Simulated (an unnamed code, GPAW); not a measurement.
# Screening of a field by honeycomb AsSb bilayer, like faces together

How does honeycomb AsSb bilayer, like faces together screen a perpendicular field?

Method: unnamed-code plane waves; layer without images along its normal, relaxation of atoms and in-plane cell, with D3(BJ) dispersion, in the first sound run; inputs show where later runs differ, in GPAW 26.7.0 and the unnamed code.

**1. Set-up**

The cell holds 4 atoms: 2 Sb and 2 As. Its edges and angles: a = 3.860 Å, b = 3.860 Å, c = 22.040 Å, α = 90.0°, β = 90.0°, γ = 120.0°. Regions: layer 1: honeycomb AsSb, 2 atoms (1 Sb and 1 As); layer 2: honeycomb AsSb, 2 atoms (1 Sb and 1 As). Vacuum lies along c.

As a file:

```cif
data_structure
_symmetry_space_group_name_H-M 'P 1'
_symmetry_Int_Tables_number 1
_cell_length_a 3.8600
_cell_length_b 3.8600
_cell_length_c 22.0400
_cell_angle_alpha 90.000
_cell_angle_beta 90.000
_cell_angle_gamma 120.000
_cell_volume 284.39
loop_
_atom_site_label
_atom_site_type_symbol
_atom_site_fract_x
_atom_site_fract_y
_atom_site_fract_z
_atom_site_occupancy
Sb1 Sb 0.66667 0.33333 0.36298 1
As2 As 0.33333 0.66667 0.43194 1
Sb3 Sb 0.00000 0.00000 0.63702 1
As4 As 0.66667 0.33333 0.56806 1
```

**2. Relaxation**

The atoms are relaxed first, since the surface dipole, and with it the work function, follows the positions of the outer layers.

File input.yaml:

```yaml
crystal:
  lattice:
    - [3.86, 0.0, 0.0]
    - [-1.93, 3.3428580586, 0.0]
    - [0.0, 0.0, 22.0400000016]
  atoms:
    - { symbol: Sb, position: [0.6666666667, 0.3333333333, 0.3629764065] }
    - { symbol: As, position: [0.3333333333, 0.6666666667, 0.4319419237] }
    - { symbol: Sb, position: [0.0, 0.0, 0.6370235935] }
    - { symbol: As, position: [0.6666666667, 0.3333333333, 0.5680580763] }
  periodic: [true, true, false]
kpoints:
  mp_grid: { grid: [9, 9, 1] }
hamiltonian:
  xc: pbe
  dispersion: d3bj
scf:
  occupations: { method: fermi_dirac, width: 0.05 }
relax:
  f_tol: 0.01
  max_steps: 90
  cell: {}
```

On the command line:

```bash
$ dft run input.yaml --threads 4 --pin off --max-ram 8192MiB --backend cpu --events-out ev --progress --plain --runs-dir out
```

Numbers of over 12 decimals in the logs are rounded to 6 here.

The log of the run:

```text
Warning: crystal.periodic: the lattice vector that does not repeat stood 0.000° off the slab's normal, 22.040 Å along it as the deck builds it. The run solves the slab on a vector along the normal, 35.880 Å long, with every atom where it was (on the deck's vector they left 16.00 Å outside them, and the widest stretch free of ions among them is 3.00 Å). A fractional position that the run reports is one of the run's ce [...]
crystal.periodic: the lattice vector that does not repeat stood 0.000° off the slab's normal, 22.040 Å along it as the deck builds it. The run solves the slab on a vector along the normal, 35.880 Å long, with every atom where it was (on the deck's vector they left 16.00 Å outside them, and the widest stretch free of ions among them is 3.00 Å). A fractional position that the run reports is one of the run's cell, which [...]
Engine: dft, aarch64-unknown-linux-gnu
Pseudopotentials: kind: paw
Pseudopotential: Sb, paw, valence charge 15, recommended cutoff 420 eV (normal), Sb.paw
Pseudopotential: As, paw, valence charge 15, recommended cutoff 420 eV (normal), As.paw
Functional definition: PBE
  parameter kappa = 0.804
  parameter beta = 0.066725
  exchange = pbe_x(kappa = kappa, mu = beta*pi^2/3)
  correlation = pbe_c(beta = beta)
Crystal: 4 atoms, lattice volume = 462.975 Å³
Basis set: ecut = 420 eV, 9095 PW (Γ), exchange–correlation on 54×54×480 points (8 copies of the dense FFT grid, shifted against one another)
Bands: 36, of which v1, the nominal top of the filled ones, is band 30 counted from 1 (29 counted from 0)
Symmetry: 6 space group operations
Space group: P3m1 (ITA 156), of the structure as read, at distance tolerance 7.7e-5 Å
k-points: 12 of 81 (time reversal used)
Non-local potential: Sb, projectors of the file, l = 0: 2, l = 1: 2, l = 2: 2, l = 3: 2
Non-local potential: As, projectors of the file, l = 0: 2, l = 1: 2, l = 2: 3, l = 3: 1
PAW form: soft (Blöchl's): semilocal exchange-correlation on the pseudo side does not see the compensation charge
PAW one-centre angular grid: Sb, 590 points (default); XC on 64 Gauss nodes
PAW one-centre angular grid: As, 590 points (default); XC on 64 Gauss nodes
Initial density: superposition of atomic densities (neutral atoms: chi_scale 0, normalization atom), corrected by the library's trained network
Initial wavefunctions: pseudopotential atomic-orbital guess
Functional: x = pbe(κ = 0.804, μ = 0.219515), c = pbe(β = 0.066725)
SCF iter   1: F=—  HF=-22682.264087 eV  |F-HF|=—  |Δ(HF+E_count)|=         —  Δρ=1.21e-3  dr2=6.34e-2  ethr=1.77e-3  ⟨swp⟩=12.4  Hψ=2424  notcnv=0
preconditioner: auto → Resta (q_TF=auto, 1.941 Å⁻¹)  ε∞=1.9  [insulator: Δε(μ)=0.707 eV  Ē_g=7.972 eV  σ=0.050 eV  W_gap=1.00  n_scr=52 (ndim 8)  ℏωp=7.7 eV  f_vac=0.718  D(μ)=0.01/eV (n_scr^D=0)  ε∞_Penn≈1.9  vacuum switching on, ρ_ref=4.6e-3 e/Å³]
SCF iter   2: F=—  HF=-22682.269445 eV  |F-HF|=—  |Δ(HF+E_count)|=   5.36e-3  Δρ=1.76e-3  dr2=1.32e-1  ethr=1.06e-4  ⟨swp⟩=4.8  Hψ=1054  notcnv=0  defer=8
SCF iter   3: F=—  HF=-22682.255185 eV  |F-HF|=—  |Δ(HF+E_count)|=   1.43e-2  Δρ=3.93e-4  dr2=2.01e-3  ethr=1.06e-4  ⟨swp⟩=3.4  Hψ=600  notcnv=0  defer=9
SCF iter   4: F=—  HF=-22682.256584 eV  |F-HF|=—  |Δ(HF+E_count)|=   1.40e-3  Δρ=3.45e-4  dr2=7.82e-3  ethr=3.36e-6  ⟨swp⟩=3.2  Hψ=837  notcnv=0  defer=8
SCF iter   5: F=—  HF=-22682.256188 eV  |F-HF|=—  |Δ(HF+E_count)|=   3.96e-4  Δρ=1.29e-4  dr2=2.35e-4  ethr=3.36e-6  ⟨swp⟩=2.5  Hψ=555  notcnv=0  defer=8
SCF iter   6: F=—  HF=-22682.256134 eV  |F-HF|=—  |Δ(HF+E_count)|=   5.36e-5  Δρ=5.41e-5  dr2=1.71e-5  ethr=3.91e-7  ⟨swp⟩=3.4  Hψ=895  notcnv=0  defer=8
SCF iter   7: F=—  HF=-22682.256164 eV  |F-HF|=—  |Δ(HF+E_count)|=   2.98e-5  Δρ=1.68e-5  dr2=2.84e-6  ethr=2.85e-8  ⟨swp⟩=3.0  Hψ=751  notcnv=0  defer=8
SCF iter   8: F=—  HF=-22682.256164 eV  |F-HF|=—  |Δ(HF+E_count)|=   3.86e-7  Δρ=5.52e-6  dr2=3.02e-7  ethr=4.74e-9  ⟨swp⟩=3.2  Hψ=939  notcnv=0  defer=8
SCF iter   9: F=-22682.256164 eV  HF=-22682.256164 eV  |F-HF|=4.67e-9  |Δ(HF+E_count)|=   1.32e-7  Δρ=1.06e-6  dr2=6.93e-9  ethr=1.67e-10  ⟨swp⟩=6.6  Hψ=1782  notcnv=0
SCF 1 converged in 9 iterations: F = -22682.256164 eV  dr2 = 6.93e-9
  greatest PAW one-centre occupation: 0.999 electrons in one spin orbital (limit 2), on the As atom at site 3 (counted from 0), in its partial waves of l = 2
relax step   1: F+E_penalty+E_count = -22682.25616374 eV  Δ(F+E_penalty+E_count) = +0.000e0 eV  max|allowed force component| = 1.774e-1 eV/Å  Δτ_max = 0.0000 Å  P = -0.868 N/m  Ω = 462.975 Å³  fix = [c, alpha, beta]  reactions: c +0.000 N/m  (9 SCF iters, dr2 threshold 1.00e-7 eV, accepted)
Crystal: 4 atoms, lattice volume = 457.941 Å³
Basis set: ecut = 420 eV, 8903 PW (Γ), exchange–correlation on 54×54×480 points (8 copies of the dense FFT grid, shifted against one another)
Initial density: handed on by an earlier stage of this run
Initial wavefunctions: those handed on with the density
iter 1 solved again at ethr=1.17e-4 eV; its pass at ethr=3.10e-3 eV (dr2=7.02e-2 eV) is discarded
SCF iter   1: F=—  HF=-22682.301069 eV  |F-HF|=—  |Δ(HF+E_count)|=         —  Δρ=5.33e-3  dr2=7.13e-2  ethr=1.17e-4  ⟨swp⟩=2.1  Hψ=2879  notcnv=0
preconditioner: auto → Resta (q_TF=auto, 1.944 Å⁻¹)  ε∞=1.9  [insulator: Δε(μ)=0.449 eV  Ē_g=8.143 eV  σ=0.050 eV  W_gap=0.98  n_scr=52 (ndim 8)  ℏωp=7.8 eV  f_vac=0.728  D(μ)=0.07/eV (n_scr^D=0)  ε∞_Penn≈1.9  vacuum switching on, ρ_ref=4.8e-3 e/Å³]
SCF iter   2: F=—  HF=-22682.304037 eV  |F-HF|=—  |Δ(HF+E_count)|=   2.97e-3  Δρ=2.75e-3  dr2=4.18e-2  ethr=1.17e-4  ⟨swp⟩=2.9  Hψ=637  notcnv=0
preconditioner: auto → LDOS  [insulator: Δε(μ)=0.430 eV  Ē_g=8.132 eV  σ=0.050 eV  W_gap=0.97  n_scr=52 (ndim 8)  ℏωp=7.8 eV  f_vac=0.728  D(μ)=0.08/eV (n_scr^D=2)  ε∞_Penn≈1.9  β→1.0]
SCF iter   3: F=—  HF=-22682.321055 eV  |F-HF|=—  |Δ(HF+E_count)|=   1.70e-2  Δρ=1.94e-3  dr2=1.54e-1  ethr=6.97e-5  ⟨swp⟩=4.2  Hψ=911  notcnv=0  recentre
SCF iter   4: F=—  HF=-22682.303397 eV  |F-HF|=—  |Δ(HF+E_count)|=   1.77e-2  Δρ=4.87e-4  dr2=4.69e-4  ethr=6.97e-5  ⟨swp⟩=3.0  Hψ=646  notcnv=0
SCF iter   5: F=—  HF=-22682.303740 eV  |F-HF|=—  |Δ(HF+E_count)|=   3.43e-4  Δρ=1.20e-4  dr2=8.82e-5  ethr=7.81e-7  ⟨swp⟩=3.1  Hψ=793  notcnv=0
SCF iter   6: F=—  HF=-22682.303744 eV  |F-HF|=—  |Δ(HF+E_count)|=   4.10e-6  Δρ=4.50e-5  dr2=1.27e-5  ethr=1.47e-7  ⟨swp⟩=2.1  Hψ=667  notcnv=0
SCF iter   7: F=—  HF=-22682.303746 eV  |F-HF|=—  |Δ(HF+E_count)|=   2.27e-6  Δρ=2.55e-5  dr2=2.48e-5  ethr=2.12e-8  ⟨swp⟩=3.0  Hψ=755  notcnv=0
SCF iter   8: F=—  HF=-22682.303744 eV  |F-HF|=—  |Δ(HF+E_count)|=   2.05e-6  Δρ=1.18e-5  dr2=3.84e-6  ethr=2.12e-8  ⟨swp⟩=1.8  Hψ=506  notcnv=0
SCF iter   9: F=-22682.303743 eV  HF=-22682.303743 eV  |F-HF|=2.09e-7  |Δ(HF+E_count)|=   3.82e-7  Δρ=3.67e-6  dr2=2.43e-7  ethr=6.67e-10  ⟨swp⟩=5.1  Hψ=1962  notcnv=0
SCF 2 converged in 9 iterations: F = -22682.303743 eV  dr2 = 2.43e-7
relax step   2: F+E_penalty+E_count = -22682.30374327 eV  Δ(F+E_penalty+E_count) = -4.758e-2 eV  max|allowed force component| = 2.122e-1 eV/Å  Δτ_max = 0.1916 Å  P = +0.482 N/m  Ω = 457.941 Å³  energy of the carried Pulay correction = +2.131e-4 eV  fix = [c, alpha, beta]  reactions: c +0.000 N/m  (9 SCF iters, dr2 threshold 4.00e-7 eV, accepted)
Crystal: 4 atoms, lattice volume = 457.595 Å³
iter 1 solved again at ethr=1.05e-4 eV; its pass at ethr=3.10e-3 eV (dr2=6.27e-2 eV) is discarded
SCF iter   1: F=—  HF=-22682.289926 eV  |F-HF|=—  |Δ(HF+E_count)|=         —  Δρ=5.12e-3  dr2=6.34e-2  ethr=1.05e-4  ⟨swp⟩=2.3  Hψ=2567  notcnv=0
preconditioner: auto → LDOS  [insulator: Δε(μ)=0.252 eV  Ē_g=8.198 eV  σ=0.050 eV  W_gap=0.85  n_scr=52 (ndim 8)  ℏωp=7.8 eV  f_vac=0.737  D(μ)=0.42/eV (n_scr^D=4)  ε∞_Penn≈1.9  β→1.0]
SCF iter   2: F=—  HF=-22682.302717 eV  |F-HF|=—  |Δ(HF+E_count)|=   1.28e-2  Δρ=1.21e-3  dr2=6.36e-2  ethr=1.05e-4  ⟨swp⟩=4.1  Hψ=1019  notcnv=0
SCF iter   3: F=—  HF=-22682.301500 eV  |F-HF|=—  |Δ(HF+E_count)|=   1.22e-3  Δρ=1.21e-3  dr2=6.01e-2  ethr=1.05e-4  ⟨swp⟩=3.9  Hψ=697  notcnv=0
SCF iter   4: F=—  HF=-22682.295469 eV  |F-HF|=—  |Δ(HF+E_count)|=   6.03e-3  Δρ=4.11e-4  dr2=7.12e-3  ethr=1.00e-4  ⟨swp⟩=2.2  Hψ=533  notcnv=0
SCF iter   5: F=—  HF=-22682.294551 eV  |F-HF|=—  |Δ(HF+E_count)|=   9.19e-4  Δρ=1.19e-4  dr2=5.73e-4  ethr=1.19e-5  ⟨swp⟩=2.2  Hψ=543  notcnv=0
SCF iter   6: F=—  HF=-22682.294477 eV  |F-HF|=—  |Δ(HF+E_count)|=   7.39e-5  Δρ=2.84e-5  dr2=1.50e-5  ethr=9.54e-7  ⟨swp⟩=2.2  Hψ=593  notcnv=0
SCF iter   7: F=—  HF=-22682.294497 eV  |F-HF|=—  |Δ(HF+E_count)|=   1.99e-5  Δρ=8.62e-6  dr2=5.75e-7  ethr=2.49e-8  ⟨swp⟩=2.8  Hψ=630  notcnv=0
SCF iter   8: F=-22682.294497 eV  HF=-22682.294497 eV  |F-HF|=2.06e-8  |Δ(HF+E_count)|=   2.88e-7  Δρ=2.04e-6  dr2=3.59e-8  ethr=6.67e-10  ⟨swp⟩=6.8  Hψ=1849  notcnv=0
SCF 3 converged in 8 iterations: F = -22682.294497 eV  dr2 = 3.59e-8
relax step   3: F+E_penalty+E_count = -22682.29449699 eV  Δ(F+E_penalty+E_count) = +9.246e-3 eV  max|allowed force component| = 2.707e-1 eV/Å  Δτ_max = 0.1941 Å  P = +0.605 N/m  Ω = 457.595 Å³  energy of the carried Pulay correction = +2.278e-4 eV  fix = [c, alpha, beta]  (8 SCF iters, dr2 threshold 4.00e-7 eV, rejected (line search))
[...]
relax step   4: F+E_penalty+E_count = -22682.31308045 eV  Δ(F+E_penalty+E_count) = -9.337e-3 eV  max|allowed force component| = 6.631e-2 eV/Å  Δτ_max = 0.0620 Å  P = +0.129 N/m  Ω = 459.476 Å³  energy of the carried Pulay correction = +1.478e-4 eV  fix = [c, alpha, beta]  reactions: c +0.000 N/m  (11 SCF iters, accepted)
[...]
relax step   5: F+E_penalty+E_count = -22682.31434463 eV  Δ(F+E_penalty+E_count) = -1.264e-3 eV  max|allowed force component| = 3.127e-2 eV/Å  Δτ_max = 0.0637 Å  P = +0.035 N/m  Ω = 462.884 Å³  energy of the carried Pulay correction = +3.842e-6 eV  fix = [c, alpha, beta]  reactions: c +0.000 N/m  (7 SCF iters, dr2 threshold 2.75e-7 eV, accepted)
[...]
relax step   6: F+E_penalty+E_count = -22682.31503047 eV  Δ(F+E_penalty+E_count) = -6.858e-4 eV  max|allowed force component| = 1.887e-3 eV/Å  Δτ_max = 0.0213 Å  P = +0.008 N/m  Ω = 462.293 Å³  energy of the carried Pulay correction = +2.873e-5 eV  fix = [c, alpha, beta]  reactions: c +0.000 N/m  (7 SCF iters, dr2 threshold 6.11e-8 eV, accepted)
Initial wavefunctions: pseudopotential atomic-orbital guess (no wavefunctions were taken with the density)
iter 1 solved again at ethr=7.81e-7 eV; its pass at ethr=3.10e-3 eV (dr2=4.69e-4 eV) is discarded
SCF iter   1: F=—  HF=-22682.314985 eV  |F-HF|=—  |Δ(HF+E_count)|=         —  Δρ=1.65e-6  dr2=1.86e-8  ethr=7.81e-7  ⟨swp⟩=5.5  Hψ=4055  notcnv=0
eigensolver tolerance schedule: the retry pair's looser diagonalisation over-reported the residual by 25228.04 of it (diagonalisation noise at an unbounded share of the residual, at the tolerance the schedule requests for it); recorded, not acted on — ethr = c·dr2/N_el stays at c = 1.0e-1
preconditioner: auto → LDOS  [insulator: Δε(μ)=0.337 eV  Ē_g=8.122 eV  σ=0.050 eV  W_gap=0.93  n_scr=52 (ndim 8)  ℏωp=7.7 eV  f_vac=0.731  D(μ)=0.19/eV (n_scr^D=2)  ε∞_Penn≈1.9  β→1.0]
SCF iter   2: F=—  HF=-22682.315004 eV  |F-HF|=—  |Δ(HF+E_count)|=   1.95e-5  Δρ=2.32e-6  dr2=1.05e-7  ethr=3.10e-11  ⟨swp⟩=5.5  Hψ=1530  notcnv=0
SCF iter   3: F=—  HF=-22682.315004 eV  |F-HF|=—  |Δ(HF+E_count)|=   1.97e-8  Δρ=8.44e-7  dr2=7.89e-9  ethr=3.10e-11  ⟨swp⟩=2.3  Hψ=812  notcnv=0
SCF iter   4: F=—  HF=-22682.315004 eV  |F-HF|=—  |Δ(HF+E_count)|=   1.50e-9  Δρ=6.34e-7  dr2=8.00e-9  ethr=1.31e-11  ⟨swp⟩=3.9  Hψ=920  notcnv=0
SCF iter   5: F=—  HF=-22682.315004 eV  |F-HF|=—  |Δ(HF+E_count)|=  3.78e-10  Δρ=1.98e-7  dr2=1.31e-9  ethr=1.31e-11  ⟨swp⟩=2.0  Hψ=492  notcnv=0
SCF iter   6: F=—  HF=-22682.315004 eV  |F-HF|=—  |Δ(HF+E_count)|=    0.00e0  Δρ=1.14e-7  dr2=2.29e-10  ethr=2.18e-12  ⟨swp⟩=2.9  Hψ=606  notcnv=0
SCF iter   7: F=-22682.315004 eV  HF=-22682.315004 eV  |F-HF|=1.38e-10  |Δ(HF+E_count)|=  2.18e-11  Δρ=3.30e-8  dr2=1.35e-11  ethr=1.00e-12  ⟨swp⟩=7.8  Hψ=2881  notcnv=0
SCF 7 converged in 7 iterations: F = -22682.315004 eV  dr2 = 1.35e-11
relax step   7: F+E_penalty+E_count = -22682.31500442 eV  Δ(F+E_penalty+E_count) = +2.605e-5 eV  max|allowed force component| = 1.896e-3 eV/Å  Δτ_max = 0.0000 Å  P = +0.008 N/m  Ω = 462.293 Å³  fix = [c, alpha, beta]  reactions: c +0.000 N/m  stress off target by 7.87e-3 N/m on what of the cell is left free  SCF on the basis re-selected at this cell (its energy is not comparable with the rows above)  (7 SCF iters)
basis re-selected at this cell: Δ(F+E_penalty+E_count) = +2.605e-5 eV, ΔP = +0.000 N/m vs the last step (what re-selecting the basis moved, of the pressure what is left beyond the Pulay correction that the steps carried, after the strain that the cell walked since its last selection, with what the two solves' SCF thresholds leave and, on support functions, any second-order correction that the steps lacked; it is no m [...]
SCF converged after 7 iterations
Free energy (F): -22682.315004 eV
Harris-Foulkes:  -22682.315004 eV  (|F-HF|=1.38e-10)
Internal energy: -22682.312768 eV  (E = F + TS)
E sigma→0 (E₀):  -22682.313886 eV
Entropy (-TS):   -0.002237 eV (-0.559 meV/atom)
Fermi energy:    -4.079803 eV
--- Per-component energies (eV) ---
  E_band       = -1663.846397
  E_kinetic    = 618.175626
  E_local      = -170276.555141  (includes V_loc(G=0)·N_el)
  E_nonlocal   = -617.243822
  E_hartree    = 84741.850187
  E_xc         = -434.520064
  E_vxc        = -349.619980  (∫ρ·V_xc dr)
  E_paw        = -12819.520698  (= ΣΔE_a)
  E_vpaw       = -522.303960  (= ΣTr[D̂ρ^β])
  E_aug_tail   = 0.000012  (compensation charges beyond the density's cutoff)
  E_ewald      = 76106.764411
  E_disp       = -1.263278  (pairwise vdW)
  E_smearing   = -0.002237  (= −TS)
  E_closure    = 0.000000  (closes the sum)
  Σ components = -22682.315004   (vs F -22682.315004, Δ=0.00e0)
--- Forces (eV/Å), atoms counted from 1 ---
  atom   1  Sb     0.00000000     0.00000000    -0.00189587
  atom   2  As    -0.00000000    -0.00000000    -0.00044082
  atom   3  Sb     0.00000000     0.00000000     0.00079543
  atom   4  As     0.00000000    -0.00000000     0.00154122
  max |Σ_I F_I| component: 4.03e-8 eV/Å
--- 2D stress c σ (N/m, compression-positive) ---
        0.007872      -0.000000      -0.000000
       -0.000000       0.007872      -0.000000
       -0.000000      -0.000000       0.000000
  P = ½ c Tr σ = 0.0079 N/m
--- Relaxed structure (6 steps of the walk, 5 accepted, 1 SCFs on fresh bases) ---
  F+E_penalty+E_count = -22682.31500442 eV   max|allowed force component| = 1.896e-3 eV/Å   (the final SCF, on the basis selected at the relaxed cell)
  cell:  # Å, volume = 462.2932 Å³
    - [3.857156, 0, 0]
    - [-1.928578, 3.340395, 0]
    - [0, 0, 35.880000]
  atoms:
    - { symbol: Sb, position: [0.666667, 0.333333, 0.230617] }
    - { symbol: As, position: [0.333333, 0.666667, 0.272816] }
    - { symbol: Sb, position: [1.7347234758152484e-17, -9.251858538489118e-17, 0.383588] }
    - { symbol: As, position: [0.666667, 0.333333, 0.341519] }
```

It took 32 s on 4 threads of Arm Neoverse V1, shared host; peak memory 0.84 GiB; 2 min of CPU time.

Relaxation path:

```
step  energy less that of the first step (eV)  largest force component (eV/Å)  volume (Å³)
   1                                   0.0000                          0.1774       462.98
   2                                  -0.0476                          0.2122       457.94
   3                                  -0.0383                          0.2707       457.60
   4                                  -0.0569                          0.0663       459.48
   5                                  -0.0582                          0.0313       462.88
   6                                  -0.0589                          0.0019       462.29
  7*                                  -0.0588                          0.0019       462.29
```

Relaxation steps marked * repeat the geometry before them on a plane-wave basis chosen anew for their cell, so energy and pressure can jump there. Relaxation step 3 was tried and not accepted.

Forces are held to the 6 operations that the run works with; a distortion that breaks them can't arise in this run.

```csv
cell as run,before,after,change
a (Å),3.860,3.857,-0.1 %
b (Å),3.860,3.857,-0.1 %
```

The atoms that moved most (Å, along periodic axes as changes of fractional coordinates times the final cell, across vacuum about the mean position):

| atom | dx | dy | dz | length |
| --- | --- | --- | --- | --- |
| Sb3 | 0.000 | 0.000 | -0.277 | 0.277 |
| Sb1 | 0.000 | 0.000 | 0.275 | 0.275 |
| As2 | 0.000 | 0.000 | 0.269 | 0.269 |
| As4 | 0.000 | 0.000 | -0.266 | 0.266 |

The relaxed structure:

```cif
data_structure
_symmetry_space_group_name_H-M 'P 1'
_symmetry_Int_Tables_number 1
_cell_length_a 3.8572
_cell_length_b 3.8572
_cell_length_c 35.8800
_cell_angle_alpha 90.000
_cell_angle_beta 90.000
_cell_angle_gamma 120.000
_cell_volume 462.29
loop_
_atom_site_label
_atom_site_type_symbol
_atom_site_fract_x
_atom_site_fract_y
_atom_site_fract_z
_atom_site_occupancy
Sb1 Sb 0.66667 0.33333 0.23062 1
As2 As 0.33333 0.66667 0.27282 1
Sb3 Sb 0.00000 0.00000 0.38359 1
As4 As 0.66667 0.33333 0.34152 1
```

This step gave:

```
free energy         : -22682.3150 eV
smearing term TS    : 0.002237 eV
gap by band count   : 0.3374 eV
symmetry operations : 6
```

The relaxation lowered the energy of the cell by 0.0588 eV.

(Continued in part 2 of 3.)

[Logs are printed without paths, hosts, clocks, repeated set-up lines and the standing remarks that a program may print on its own settings, such as how far it seeks lower states.]

[Hosts, paths, dates, database ids (printed as entryN), source tags and the programs' standing remarks are cut or masked in the printed files.]
